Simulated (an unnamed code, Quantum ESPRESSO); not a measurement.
# Nb2NS2 MXene, 1 layer: capacitance across a vacuum gap, part 3 of 5

Aim: potential against charge for Nb2NS2 MXene, 1 layer facing a metal electrode, and the capacitance that follows.

Quantum ESPRESSO 7.5; plane-wave DFT, LDA, GBRV ultrasoft pseudopotentials; geometry by the unnamed code with PAW datasets.

So far. Step 3 (SCF with pw.x: charge -0.0246 e): Inside the slab this potential holds the local part of the pseudopotentials, which can be repulsive at the nuclei; only its value in the vacuum has a meaning of its own. Step 3 (SCF with pw.x: charge -0.0246 e): Gauss's law asks for a slope of 180.95 q/A = -0.470 eV/Å in the gap; the run gives -0.471.

**4. Ground state: charge -0.0123 e**

The charge is stepped; where the run before has converged, its density is the start.

q1.in

```
&control
  prefix = 'q1'
  outdir = './out'
  pseudo_dir = './pseudo'
  calculation = 'scf'
  tprnfor = .true.
/
&system
  ibrav = 0
  nat = 5
  ntyp = 3
  ecutwfc = 40
  ecutrho = 200
  occupations = 'smearing'
  smearing = 'fd'
  degauss = 0.004
  assume_isolated = 'esm'
  esm_bc = 'bc3'
  tot_charge = -0.0123
/
&electrons
  conv_thr = 1e-08
  mixing_beta = 0.4
  electron_maxstep = 120
  mixing_mode = 'local-TF'
  startingpot = 'file'
/
ATOMIC_SPECIES
  S   32.0600  s_lda_v1.4.uspp.F.UPF
  Nb  92.9064  nb_lda_v1.uspp.F.UPF
  N   14.0070  n_lda_v1.2.uspp.F.UPF
CELL_PARAMETERS angstrom
  3.30613838108650 0.00000000000000 -0.00000000000000
  -1.65306919054325 2.86319982644767 -0.00000000000000
  -0.00000000000000 -0.00000000000000 22.01895940740000
ATOMIC_POSITIONS crystal
  S   0.333333333333 0.666666666667 -0.079202285500
  Nb  0.666666666667 0.333333333333 -0.006387532339
  N   0.000000000000 0.000000000000 0.045415406289
  Nb  0.333333333333 0.666666666667 0.097218345042
  S   0.666666666667 0.333333333333 0.170033099209
K_POINTS automatic
  24 24 1 0 0 0
```

The run is started by

```sh
$ cp -r out/q0.save out/q1.save
$ OMP_NUM_THREADS=1 mpirun -n 4 pw.x -nk 4 -in q1.in > q1.out
```

Output:

```text
[banner, memory and clock lines left out]
Program PWSCF v.7.5 starts
[...]
Message from routine setup:
[...]
number of electrons       =        43.01
     number of Kohn-Sham states=           26
     kinetic-energy cutoff     =      40.0000  Ry
     charge density cutoff     =     200.0000  Ry
[...]
number of k points=    61  Fermi-Dirac smearing, width (Ry)=  0.0040
[...]
Dense  grid:    67129 G-vectors     FFT dimensions: (  30,  30, 192)
[...]
The initial density is read from file :
[...]
negative rho (up, down):  3.325E-03 0.000E+00
     Starting wfcs are   38 randomized atomic wfcs
[...]
negative rho (up, down):  3.156E-03 0.000E+00
[...]
estimated scf accuracy    <       0.05660688 Ry
[...]
negative rho (up, down):  3.015E-03 0.000E+00
[...]
estimated scf accuracy    <       0.03036430 Ry
[...]
negative rho (up, down):  3.097E-03 0.000E+00
[...]
estimated scf accuracy    <       0.00386334 Ry
[...]
negative rho (up, down):  2.905E-03 0.000E+00
[...]
estimated scf accuracy    <       0.00630018 Ry
[...]
negative rho (up, down):  2.984E-03 0.000E+00
[...]
estimated scf accuracy    <       0.00057910 Ry
[...]
negative rho (up, down):  2.898E-03 0.000E+00
[...]
estimated scf accuracy    <       0.01899611 Ry
[...]
negative rho (up, down):  2.753E-03 0.000E+00
[...]
estimated scf accuracy    <       0.01547220 Ry
[...]
negative rho (up, down):  2.654E-03 0.000E+00
[...]
estimated scf accuracy    <       0.00778348 Ry
[...]
negative rho (up, down):  2.560E-03 0.000E+00
[...]
estimated scf accuracy    <       0.00362170 Ry
[...]
negative rho (up, down):  2.507E-03 0.000E+00
[...]
estimated scf accuracy    <       0.00085263 Ry
[...]
negative rho (up, down):  2.583E-03 0.000E+00
[...]
estimated scf accuracy    <       0.00006431 Ry
[...]
negative rho (up, down):  2.534E-03 0.000E+00
[...]
estimated scf accuracy    <       0.00036027 Ry
[...]
negative rho (up, down):  2.728E-03 0.000E+00
[...]
estimated scf accuracy    <       0.00127480 Ry
[...]
negative rho (up, down):  2.766E-03 0.000E+00
[...]
estimated scf accuracy    <       0.00008724 Ry
[...]
negative rho (up, down):  2.816E-03 0.000E+00
[...]
estimated scf accuracy    <       0.00001263 Ry
[...]
negative rho (up, down):  2.878E-03 0.000E+00
[...]
estimated scf accuracy    <       0.00014840 Ry
[...]
negative rho (up, down):  3.129E-03 0.000E+00
[...]
estimated scf accuracy    <       0.00011919 Ry
[...]
negative rho (up, down):  3.102E-03 0.000E+00
[...]
estimated scf accuracy    <       0.00018650 Ry
[...]
negative rho (up, down):  2.971E-03 0.000E+00
[...]
estimated scf accuracy    <       0.00013917 Ry
[...]
negative rho (up, down):  3.056E-03 0.000E+00
[...]
estimated scf accuracy    <       0.00000173 Ry
[...]
negative rho (up, down):  3.246E-03 0.000E+00
[...]
estimated scf accuracy    <       0.00000690 Ry
[...]
negative rho (up, down):  3.318E-03 0.000E+00
[...]
estimated scf accuracy    <       0.00000895 Ry
[...]
negative rho (up, down):  3.279E-03 0.000E+00
[...]
estimated scf accuracy    <       0.00001533 Ry
[...]
negative rho (up, down):  3.326E-03 0.000E+00
[...]
estimated scf accuracy    <       0.00000544 Ry
[...]
negative rho (up, down):  3.306E-03 0.000E+00
[...]
estimated scf accuracy    <       0.00001153 Ry
[...]
negative rho (up, down):  3.295E-03 0.000E+00
[...]
estimated scf accuracy    <       0.00001005 Ry
[...]
negative rho (up, down):  3.298E-03 0.000E+00
[...]
estimated scf accuracy    <       0.00000749 Ry
[...]
negative rho (up, down):  3.330E-03 0.000E+00
[...]
estimated scf accuracy    <       0.00000535 Ry
[...]
negative rho (up, down):  3.327E-03 0.000E+00
[...]
estimated scf accuracy    <       0.00000061 Ry
[...]
negative rho (up, down):  3.324E-03 0.000E+00
[...]
estimated scf accuracy    <       0.00000079 Ry
[...]
negative rho (up, down):  3.326E-03 0.000E+00
[...]
estimated scf accuracy    <       0.00000024 Ry
[...]
negative rho (up, down):  3.336E-03 0.000E+00
[...]
estimated scf accuracy    <       0.00000013 Ry
[...]
negative rho (up, down):  3.340E-03 0.000E+00
[...]
estimated scf accuracy    <       0.00000007 Ry
[...]
negative rho (up, down):  3.344E-03 0.000E+00
[...]
estimated scf accuracy    <       0.00000015 Ry
[...]
negative rho (up, down):  3.350E-03 0.000E+00
[...]
estimated scf accuracy    <       0.00000008 Ry
[...]
negative rho (up, down):  3.355E-03 0.000E+00
[...]
estimated scf accuracy    <       0.00000004 Ry
[...]
negative rho (up, down):  3.358E-03 0.000E+00
[...]
estimated scf accuracy    <       0.00000002 Ry
[...]
negative rho (up, down):  3.359E-03 0.000E+00
[...]
the Fermi energy is    -4.1923 ev
!    total energy              =    -304.95094905 Ry
     estimated scf accuracy    <          5.6E-09 Ry
     smearing contrib. (-TS)   =      -0.00120930 Ry
     internal energy E=F+TS    =    -304.94973975 Ry
[...]
one-electron contribution =  -23404.83776448 Ry
     hartree contribution      =   11695.72780895 Ry
     xc contribution           =     -58.83663111 Ry
     ewald contribution        =   11462.99684689 Ry
     convergence has been achieved in  38 iterations
     negative rho (up, down):  3.359E-03 0.000E+00
[...]
Total force =     0.032566     Total SCF correction =     0.000426
[...]
```

This step gave:

| Property | Result |
| --- | --- |
| Fermi energy | -4.192 eV |
| vacuum line at the lower end of the cell, over the Fermi level | 5.671 eV |
| slope of the potential above | -0.2353 eV/Å |
| vacuum line at the upper end of the cell, over the Fermi level | 4.192 eV |

The electrode's potential over the Fermi level goes from 2.717 to 4.192 eV, the far face's from 5.675 to 5.671 eV.

**5. SCF with pw.x**

q2.in, as its differences from the input of step 4:

```diff
@@ -1,3 +1,3 @@
 &control
-  prefix = 'q1'
+  prefix = 'q2'
   outdir = './out'
@@ -18,3 +18,3 @@
   esm_bc = 'bc3'
-  tot_charge = -0.0123
+  tot_charge = 0.0
 /
```

The run is started by

```sh
$ cp -r out/q1.save out/q2.save
$ OMP_NUM_THREADS=1 mpirun -n 4 pw.x -nk 4 -in q2.in > q2.out
```

Output:

```text
[banner, memory and clock lines left out]
Program PWSCF v.7.5 starts
[...]
Message from routine setup:
[...]
number of electrons       =        43.00
     number of Kohn-Sham states=           26
     kinetic-energy cutoff     =      40.0000  Ry
     charge density cutoff     =     200.0000  Ry
[...]
number of k points=    61  Fermi-Dirac smearing, width (Ry)=  0.0040
[...]
Dense  grid:    67129 G-vectors     FFT dimensions: (  30,  30, 192)
[...]
The initial density is read from file :
[...]
negative rho (up, down):  3.358E-03 0.000E+00
     Starting wfcs are   38 randomized atomic wfcs
[...]
negative rho (up, down):  3.184E-03 0.000E+00
[...]
estimated scf accuracy    <       0.05702793 Ry
[...]
negative rho (up, down):  3.043E-03 0.000E+00
[...]
estimated scf accuracy    <       0.03066668 Ry
[...]
negative rho (up, down):  3.137E-03 0.000E+00
[...]
estimated scf accuracy    <       0.00383231 Ry
[...]
negative rho (up, down):  2.937E-03 0.000E+00
[...]
estimated scf accuracy    <       0.00625931 Ry
[...]
negative rho (up, down):  3.036E-03 0.000E+00
[...]
estimated scf accuracy    <       0.00059118 Ry
[...]
negative rho (up, down):  2.943E-03 0.000E+00
[...]
estimated scf accuracy    <       0.01969394 Ry
[...]
negative rho (up, down):  2.780E-03 0.000E+00
[...]
estimated scf accuracy    <       0.01605350 Ry
[...]
negative rho (up, down):  2.690E-03 0.000E+00
[...]
estimated scf accuracy    <       0.00685858 Ry
[...]
negative rho (up, down):  2.621E-03 0.000E+00
[...]
estimated scf accuracy    <       0.00364358 Ry
[...]
negative rho (up, down):  2.581E-03 0.000E+00
[...]
estimated scf accuracy    <       0.00180552 Ry
[...]
negative rho (up, down):  2.620E-03 0.000E+00
[...]
estimated scf accuracy    <       0.00012387 Ry
[...]
negative rho (up, down):  2.525E-03 0.000E+00
[...]
estimated scf accuracy    <       0.00019746 Ry
[...]
negative rho (up, down):  3.390E-03 0.000E+00
[...]
estimated scf accuracy    <       0.00000014 Ry
[...]
negative rho (up, down):  3.390E-03 0.000E+00
[...]
estimated scf accuracy    <       0.00000011 Ry
[...]
negative rho (up, down):  3.390E-03 0.000E+00
[...]
estimated scf accuracy    <       0.00000012 Ry
[...]
negative rho (up, down):  3.392E-03 0.000E+00
[...]
estimated scf accuracy    <       0.00000011 Ry
[...]
negative rho (up, down):  3.391E-03 0.000E+00
[...]
estimated scf accuracy    <       0.00000006 Ry
[...]
negative rho (up, down):  3.391E-03 0.000E+00
[...]
estimated scf accuracy    <       0.00000002 Ry
[...]
negative rho (up, down):  3.391E-03 0.000E+00
[...]
estimated scf accuracy    <       0.00000003 Ry
[...]
negative rho (up, down):  3.391E-03 0.000E+00
[...]
estimated scf accuracy    <       0.00000003 Ry
[...]
negative rho (up, down):  3.389E-03 0.000E+00
[...]
estimated scf accuracy    <       0.00000001 Ry
[...]
negative rho (up, down):  3.388E-03 0.000E+00
[...]
the Fermi energy is    -5.6770 ev
!    total energy              =    -304.94648739 Ry
     estimated scf accuracy    <          2.9E-10 Ry
     smearing contrib. (-TS)   =      -0.00121502 Ry
     internal energy E=F+TS    =    -304.94527237 Ry
[...]
one-electron contribution =  -23400.17986495 Ry
     hartree contribution      =   11691.06665422 Ry
     xc contribution           =     -58.82890853 Ry
     ewald contribution        =   11462.99684689 Ry
     convergence has been achieved in  57 iterations
     negative rho (up, down):  3.388E-03 0.000E+00
[...]
Total force =     0.032393     Total SCF correction =     0.000094
[...]
```

Numbers from this step:

| Quantity | Value |
| --- | --- |
| Fermi energy | -5.677 eV |
| vacuum line at the lower end of the cell, over the Fermi level | 5.677 eV |
| slope of the potential above | 2.40e-6 eV/Å |
| vacuum line at the upper end of the cell, over the Fermi level | 5.677 eV |

The run needed 57 iterations to bring the estimated error under 1e-08 Ry.

The electrode's potential over the Fermi level goes from 4.192 to 5.677 eV, the far face's from 5.671 to 5.677 eV.

**6. SCF with pw.x: charge 0.0123 e**

q3.in, as its differences from the input of step 5:

```diff
@@ -1,3 +1,3 @@
 &control
-  prefix = 'q2'
+  prefix = 'q3'
   outdir = './out'
@@ -18,3 +18,3 @@
   esm_bc = 'bc3'
-  tot_charge = 0.0
+  tot_charge = 0.0123
 /
```

The run is started by

```sh
$ cp -r out/q2.save out/q3.save
$ OMP_NUM_THREADS=1 mpirun -n 4 pw.x -nk 4 -in q3.in > q3.out
```

Output:

```text
[banner, memory and clock lines left out]
Program PWSCF v.7.5 starts
[...]
Message from routine setup:
[...]
number of electrons       =        42.99
     number of Kohn-Sham states=           26
     kinetic-energy cutoff     =      40.0000  Ry
     charge density cutoff     =     200.0000  Ry
[...]
number of k points=    61  Fermi-Dirac smearing, width (Ry)=  0.0040
[...]
Dense  grid:    67129 G-vectors     FFT dimensions: (  30,  30, 192)
[...]
The initial density is read from file :
[...]
negative rho (up, down):  3.387E-03 0.000E+00
     Starting wfcs are   38 randomized atomic wfcs
[...]
negative rho (up, down):  3.208E-03 0.000E+00
[...]
estimated scf accuracy    <       0.05645215 Ry
[...]
negative rho (up, down):  3.055E-03 0.000E+00
[...]
estimated scf accuracy    <       0.03032919 Ry
[...]
negative rho (up, down):  3.142E-03 0.000E+00
[...]
estimated scf accuracy    <       0.00371653 Ry
[...]
negative rho (up, down):  2.950E-03 0.000E+00
[...]
estimated scf accuracy    <       0.00623291 Ry
[...]
negative rho (up, down):  3.034E-03 0.000E+00
[...]
estimated scf accuracy    <       0.00052509 Ry
[...]
negative rho (up, down):  2.949E-03 0.000E+00
[...]
estimated scf accuracy    <       0.01797221 Ry
[...]
negative rho (up, down):  2.793E-03 0.000E+00
[...]
estimated scf accuracy    <       0.01460310 Ry
[...]
negative rho (up, down):  2.696E-03 0.000E+00
[...]
estimated scf accuracy    <       0.00612830 Ry
[...]
negative rho (up, down):  2.626E-03 0.000E+00
[...]
estimated scf accuracy    <       0.00279859 Ry
[...]
negative rho (up, down):  2.579E-03 0.000E+00
[...]
estimated scf accuracy    <       0.00125155 Ry
[...]
negative rho (up, down):  2.750E-03 0.000E+00
[...]
estimated scf accuracy    <       0.00020068 Ry
[...]
negative rho (up, down):  2.639E-03 0.000E+00
[...]
estimated scf accuracy    <       0.00044629 Ry
[...]
negative rho (up, down):  3.412E-03 0.000E+00
[...]
estimated scf accuracy    <       0.00000002 Ry
[...]
negative rho (up, down):  3.412E-03 0.000E+00
[...]
estimated scf accuracy    <       0.00000021 Ry
[...]
negative rho (up, down):  3.412E-03 0.000E+00
[...]
estimated scf accuracy    <       0.00000024 Ry
[...]
negative rho (up, down):  3.413E-03 0.000E+00
[...]
estimated scf accuracy    <       0.00000023 Ry
[...]
negative rho (up, down):  3.414E-03 0.000E+00
[...]
estimated scf accuracy    <       0.00000019 Ry
[...]
negative rho (up, down):  3.414E-03 0.000E+00
[...]
estimated scf accuracy    <       0.00000019 Ry
[...]
negative rho (up, down):  3.414E-03 0.000E+00
[...]
estimated scf accuracy    <       0.00000021 Ry
[...]
negative rho (up, down):  3.405E-03 0.000E+00
[...]
estimated scf accuracy    <       0.00000022 Ry
[...]
negative rho (up, down):  3.406E-03 0.000E+00
[...]
estimated scf accuracy    <       0.00000002 Ry
[...]
negative rho (up, down):  3.413E-03 0.000E+00
[...]
the Fermi energy is    -7.1671 ev
!    total energy              =    -304.94068121 Ry
     estimated scf accuracy    <          9.9E-10 Ry
     smearing contrib. (-TS)   =      -0.00122147 Ry
     internal energy E=F+TS    =    -304.93945975 Ry
[...]
one-electron contribution =  -23395.49751765 Ry
     hartree contribution      =   11686.38226871 Ry
     xc contribution           =     -58.82105769 Ry
     ewald contribution        =   11462.99684689 Ry
     convergence has been achieved in  50 iterations
     negative rho (up, down):  3.413E-03 0.000E+00
[...]
Total force =     0.032260     Total SCF correction =     0.000090
[...]
```

Numbers from this step:

| Quantity | Value |
| --- | --- |
| Fermi energy | -7.167 eV |
| vacuum line at the lower end of the cell, over the Fermi level | 5.680 eV |
| slope of the potential above | 0.2353 eV/Å |
| vacuum line at the upper end of the cell, over the Fermi level | 7.167 eV |

The electrode's potential over the Fermi level goes from 5.677 to 7.167 eV, the far face's from 5.677 to 5.680 eV.

**7. Ground state: charge 0.0246 e**

q4.in, as its differences from the input of step 6:

```diff
@@ -1,3 +1,3 @@
 &control
-  prefix = 'q3'
+  prefix = 'q4'
   outdir = './out'
@@ -18,3 +18,3 @@
   esm_bc = 'bc3'
-  tot_charge = 0.0123
+  tot_charge = 0.0246
 /
```

The run is started by

```sh
$ cp -r out/q3.save out/q4.save
$ OMP_NUM_THREADS=1 mpirun -n 4 pw.x -nk 4 -in q4.in > q4.out
```

Output:

```text
[banner, memory and clock lines left out]
Program PWSCF v.7.5 starts
[...]
Message from routine setup:
[...]
number of electrons       =        42.98
     number of Kohn-Sham states=           26
     kinetic-energy cutoff     =      40.0000  Ry
     charge density cutoff     =     200.0000  Ry
[...]
number of k points=    61  Fermi-Dirac smearing, width (Ry)=  0.0040
[...]
Dense  grid:    67129 G-vectors     FFT dimensions: (  30,  30, 192)
[...]
The initial density is read from file :
[...]
negative rho (up, down):  3.412E-03 0.000E+00
     Starting wfcs are   38 randomized atomic wfcs
[...]
negative rho (up, down):  3.230E-03 0.000E+00
[...]
estimated scf accuracy    <       0.05634276 Ry
[...]
negative rho (up, down):  3.079E-03 0.000E+00
[...]
estimated scf accuracy    <       0.03038046 Ry
[...]
negative rho (up, down):  3.169E-03 0.000E+00
[...]
estimated scf accuracy    <       0.00364877 Ry
[...]
negative rho (up, down):  2.975E-03 0.000E+00
[...]
estimated scf accuracy    <       0.00622284 Ry
[...]
negative rho (up, down):  3.095E-03 0.000E+00
[...]
estimated scf accuracy    <       0.00060850 Ry
[...]
negative rho (up, down):  2.993E-03 0.000E+00
[...]
estimated scf accuracy    <       0.02035049 Ry
[...]
negative rho (up, down):  2.842E-03 0.000E+00
[...]
estimated scf accuracy    <       0.01626442 Ry
[...]
negative rho (up, down):  2.729E-03 0.000E+00
[...]
estimated scf accuracy    <       0.00778373 Ry
[...]
negative rho (up, down):  2.650E-03 0.000E+00
[...]
estimated scf accuracy    <       0.00306796 Ry
[...]
negative rho (up, down):  2.569E-03 0.000E+00
[...]
estimated scf accuracy    <       0.00091278 Ry
[...]
negative rho (up, down):  2.693E-03 0.000E+00
[...]
estimated scf accuracy    <       0.00050012 Ry
[...]
negative rho (up, down):  2.675E-03 0.000E+00
[...]
estimated scf accuracy    <       0.00014223 Ry
[...]
negative rho (up, down):  2.761E-03 0.000E+00
[...]
estimated scf accuracy    <       0.00045209 Ry
[...]
negative rho (up, down):  2.856E-03 0.000E+00
[...]
estimated scf accuracy    <       0.00025188 Ry
[...]
negative rho (up, down):  2.990E-03 0.000E+00
[...]
estimated scf accuracy    <       0.00013459 Ry
[...]
negative rho (up, down):  2.985E-03 0.000E+00
[...]
estimated scf accuracy    <       0.00025901 Ry
[...]
negative rho (up, down):  2.984E-03 0.000E+00
[...]
estimated scf accuracy    <       0.00000398 Ry
[...]
negative rho (up, down):  3.013E-03 0.000E+00
[...]
estimated scf accuracy    <       0.00006893 Ry
[...]
negative rho (up, down):  3.002E-03 0.000E+00
[...]
estimated scf accuracy    <       0.00013835 Ry
[...]
negative rho (up, down):  3.115E-03 0.000E+00
[...]
estimated scf accuracy    <       0.00015705 Ry
[...]
negative rho (up, down):  3.162E-03 0.000E+00
[...]
estimated scf accuracy    <       0.00005294 Ry
[...]
negative rho (up, down):  3.214E-03 0.000E+00
[...]
estimated scf accuracy    <       0.00003414 Ry
[...]
negative rho (up, down):  3.226E-03 0.000E+00
[...]
estimated scf accuracy    <       0.00000841 Ry
[...]
negative rho (up, down):  3.298E-03 0.000E+00
[...]
estimated scf accuracy    <       0.00000522 Ry
[...]
negative rho (up, down):  3.383E-03 0.000E+00
[...]
estimated scf accuracy    <       0.00000056 Ry
[...]
negative rho (up, down):  3.404E-03 0.000E+00
[...]
estimated scf accuracy    <       0.00001271 Ry
[...]
negative rho (up, down):  3.434E-03 0.000E+00
[...]
estimated scf accuracy    <       0.00000196 Ry
[...]
negative rho (up, down):  3.439E-03 0.000E+00
[...]
estimated scf accuracy    <       0.00000095 Ry
[...]
negative rho (up, down):  3.438E-03 0.000E+00
[...]
estimated scf accuracy    <       0.00000028 Ry
[...]
negative rho (up, down):  3.437E-03 0.000E+00
[...]
estimated scf accuracy    <       0.00000006 Ry
[...]
negative rho (up, down):  3.437E-03 0.000E+00
[...]
estimated scf accuracy    <       0.00000003 Ry
[...]
negative rho (up, down):  3.435E-03 0.000E+00
[...]
estimated scf accuracy    <       0.00000005 Ry
[...]
negative rho (up, down):  3.436E-03 0.000E+00
[...]
the Fermi energy is    -8.6607 ev
!    total energy              =    -304.93352625 Ry
     estimated scf accuracy    <          2.3E-09 Ry
     smearing contrib. (-TS)   =      -0.00122860 Ry
     internal energy E=F+TS    =    -304.93229764 Ry
[...]
one-electron contribution =  -23390.79921582 Ry
     hartree contribution      =   11681.68320037 Ry
     xc contribution           =     -58.81312908 Ry
     ewald contribution        =   11462.99684689 Ry
     convergence has been achieved in  33 iterations
     negative rho (up, down):  3.436E-03 0.000E+00
[...]
Total force =     0.031991     Total SCF correction =     0.000270
[...]
```

This step gave:

```
Fermi energy                                                   : -8.661 eV
vacuum line at the lower end of the cell, over the Fermi level : 5.681 eV
slope of the potential above                                   : 0.4705 eV/Å
vacuum line at the upper end of the cell, over the Fermi level : 8.661 eV
```

The electrode's potential over the Fermi level goes from 7.167 to 8.661 eV, the far face's from 5.680 to 5.681 eV.

(Continued in part 4 of 5.)

[Logs are printed without paths, hosts, clocks, repeated set-up lines and the standing remarks that a program may print on its own settings, such as how far it seeks lower states.]

[Hosts, paths, dates, database ids (printed as entryN), source tags and the programs' standing remarks are cut or masked in the printed files.]

[Maps of the electrostatic potential energy from the unnamed code leave out the sawtooth potential of an applied field or a dipole correction, so their vacuum need not be flat; planar profiles and work functions include it.]
